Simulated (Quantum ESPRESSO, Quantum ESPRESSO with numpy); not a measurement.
# GeF2 (invented, fluorite type): deformation potentials from strained cells, part 2 of 2

Wanted: volume and shear deformation potentials of GeF2 (invented, fluorite type), with elastic constants from the same runs. The cell was relaxed beforehand at this level; its volume lies 27.5 % over that of the starting entry.

Quantum ESPRESSO 7.5; DFT LDA, scalar-relativistic, plane waves, GBRV ultrasoft pseudopotentials.

So far. Step 10 (Ground state of the strained cell: along z, -1 %): The run ends at a pressure of 1.93 GPa.

## (14) Ground state of the strained cell: shear along [111], -1 %

The cell differs from the one that the last finished run ended in (a 3.832 → 3.756 Å, b 3.832 → 3.756 Å, c 3.832 → 3.756 Å, α 58.7 → 61.3°, β 58.7 → 61.3°, γ 58.7 → 61.3°).

Input file relax.in:

```
&CONTROL
  calculation   = 'relax'
  prefix        = 'x'
  outdir        = './tmp'
  pseudo_dir    = './pseudo'
  tprnfor       = .true.
  tstress       = .true.
  forc_conv_thr = 1.5d-04
  etot_conv_thr = 1.0d-06
  nstep         = 40
/
&SYSTEM
  ibrav       = 0
  nat         = 3
  ntyp        = 2
  ecutwfc     = 45.0
  ecutrho     = 270.0
  occupations = 'fixed'
  nbnd        = 16
/
&ELECTRONS
  conv_thr         = 1.0d-10
  mixing_beta      = 0.7
  electron_maxstep = 100
/
&IONS
/
ATOMIC_SPECIES
 Ge     72.6300  Ge.upf
 F      18.9984  F.upf
CELL_PARAMETERS angstrom
    -0.053649093    2.655630110    2.655630110
     2.655630110   -0.053649093    2.655630110
     2.655630110    2.655630110   -0.053649093
ATOMIC_POSITIONS crystal
 Ge     0.000000000   0.000000000   0.000000000
 F      0.250000000   0.250000000   0.250000000
 F      0.750000000   0.750000000   0.750000000
K_POINTS automatic
 6 6 6 0 0 0
```

The run is started by

```console
OMP_NUM_THREADS=1 mpirun -n 4 pw.x -nk 4 -in relax.in > relax.out
```

Run time: 11 s. Hardware: 4 MPI ranks of Arm Neoverse V2, shared host; peak memory 0.22 GiB.

The relaxation ends 0.4 meV an atom lower, with a largest force of 1.6e-4 eV/Å.

## (15) Strained cell: shear along [111], -1 %

Input file bands.in:

```
&CONTROL
  verbosity = 'high'
  calculation   = 'bands'
  prefix        = 'x'
  outdir        = './tmp'
  pseudo_dir    = './pseudo'
/
&SYSTEM
  nbnd = 20
  ibrav       = 0
  nat         = 3
  ntyp        = 2
  ecutwfc     = 45.0
  ecutrho     = 270.0
  occupations = 'fixed'
/
&ELECTRONS
  diago_full_acc = .true.
  diago_thr_init = 1.0d-9
  conv_thr         = 1.0d-10
  mixing_beta      = 0.7
  electron_maxstep = 100
/
ATOMIC_SPECIES
 Ge     72.6300  Ge.upf
 F      18.9984  F.upf
CELL_PARAMETERS angstrom
    -0.053649093    2.655630110    2.655630110
     2.655630110   -0.053649093    2.655630110
     2.655630110    2.655630110   -0.053649093
ATOMIC_POSITIONS crystal
 Ge     0.000000000   0.000000000   0.000000000
 F      0.251616291   0.251616291   0.251616291
 F      0.748383709   0.748383709   0.748383709
K_POINTS crystal
 7
   0.000000000  0.398557038  0.398557038 1
   0.398557038  0.000000000  0.398557038 1
   0.398557038  0.398557038  0.000000000 1
   0.000000000  0.500000000  0.000000000 1
   0.500000000  0.000000000  0.000000000 1
   0.000000000  0.000000000  0.500000000 1
   0.500000000  0.500000000  0.500000000 1
```

The run is started by

```console
OMP_NUM_THREADS=1 mpirun -n 4 pw.x -nk 4 -in bands.in > bands.out
```

Elapsed: 1.1 s, on 4 MPI ranks; peak memory 0.22 GiB.

From the highest filled level of the list; bands 1 to 14 are filled. Levels at the listed points:

```tsv
k1	k2	k3	band 12 (eV)	band 13 (eV)	band 14 (eV)	band 15 (eV)	band 16 (eV)	band 17 (eV)
0	0.3986	0.3986	-2.554	-2.536	-0.5275	3.652	7.094	7.254
0.3986	0	0.3986	-2.554	-2.536	-0.5275	3.652	7.094	7.254
0.3986	0.3986	0	-2.554	-2.536	-0.5275	3.652	7.094	7.254
0	0.5	0	-3.648	-3.595	-0.0102	4.751	6.545	6.75
0.5	0	0	-3.648	-3.595	-0.0102	4.751	6.545	6.75
0	0	0.5	-3.648	-3.595	-0.0102	4.751	6.545	6.75
0.5	0.5	0.5	-3.673	-3.673	0	4.992	6.581	6.581
```

## (16) Deformation potentials

Levels of different cells share no zero. Differences between bands need none; single edges are taken against the potential at the nuclei and a deep semicore band.

This step: DFT LDA, scalar-relativistic, plane waves, GBRV ultrasoft pseudopotentials (Quantum ESPRESSO with numpy post-processing).

Numbers from this step:

- bulk modulus: 109.9 GPa
- conduction volume potential: -1.342 eV, from the deepest semicore band
- valence volume potential: -2.172 eV, from the deepest semicore band
- C11: 168.5 GPa
- C12: 80.2 GPa
- C44: 21.5 GPa
- Ξu of the Δ valleys: 5.492 eV, Herring-Vogt Xi_u of that conduction valley
- effective acoustic potentials: 4.93 eV, electrons, as the scattering model takes them: the volume part, with a shear part where a uniaxial potential or b and d were obtained; below cubic symmetry the r.m.s. over the strain directions that were run, each counted once
- volume deformation potential of the gap: 0.831 eV, dE_gap/dlnV
- pressure coefficient of the gap: -7.6 meV/GPa

Central differences at +-0.01; hydro per unit volume strain; trig: xy = yz = xz; mean over a degenerate set; potential at the nuclei: smooth potential under a Gaussian of 0.2 Å, mean over atoms; neither reference gives absolute potentials. Deformation, by row:

```tsv
strain	band	point	kx (Å⁻¹)	ky (Å⁻¹)	kz (Å⁻¹)	dE/d(strain), from the electrostatic potential at the nuclei (eV)	the same from the deepest semicore band (eV)	lowest branch less the mean (eV)	highest branch less the mean (eV)
hydro	conduction	Γ-X 0.80	0.934	0	0	-4.247	-1.342	-	-
hydro	valence	L	-0.586	0.586	-0.586	-5.077	-2.172	-	-
zz	conduction	Γ-X 0.80	0.934	0	0	-6.077	-3.161	-	-
zz	conduction	Γ-X 0.80	0	0	0.934	-0.585	2.331	-	-
zz	valence	L	-0.586	0.586	-0.586	-5.074	-2.157	-	-
trig	conduction	Γ-X 0.80	0.934	0	0	0.023	0.002	-	-
trig	valence	L	-0.586	0.586	-0.586	0.441	0.42	-	-
trig	valence	L	-0.586	-0.586	-0.586	-1.216	-1.237	-	-
```

One per cent more volume, by uniform scaling, moves the gap of 3.66 eV by +8 meV.

## (17) Results

```yaml
bulk_modulus: 109.9 GPa
conduction_volume_potential: -1.342 eV, from the deepest semicore band
valence_volume_potential: -2.172 eV, from the deepest semicore band
c11: 168.5 GPa
c12: 80.2 GPa
c44: 21.5 GPa
u_of_the_delta_valleys: 5.492 eV, Herring-Vogt Xi_u of that conduction valley
effective_acoustic_potentials: 4.93 eV, electrons, as the scattering model takes them: the volume part, with a shear part where a uniaxial potential or b and d were obtained; below cubic symmetry the r.m.s. over the strain directions that were run, each counted once
volume_deformation_potential_of_the_gap: 0.831 eV, dE_gap/dlnV
pressure_coefficient_of_the_gap: -7.6 meV/GPa
```

The gap changes by 0.83 eV per unit of uniform volume strain, and by -8 meV per GPa of hydrostatic pressure. Uniform shrinking of the cell narrows the gap. A stretch along a cube axis splits the equivalent conduction valleys, which repopulates them and changes the conductivity mass. Differences between bands need no reference. Shifts of a single edge depend on the reference, and neither one used here is absolute. Spin–orbit coupling is left out, which can shift and split bands of the heavier elements. The structure was built on a prototype and is not known to exist; its stability against other structures was not tested. A zone-centre mode is imaginary: this structure is unstable and would distort.

[Launcher and loader lines and one remark on files are left out of these logs.]

[Logs are printed without paths, hosts, clocks, repeated set-up lines and the standing remarks that a program may print on its own settings, such as how far it seeks lower states.]

[Hosts, paths, dates, database ids (printed as entryN), source tags and the programs' standing remarks are cut or masked in the printed files.]
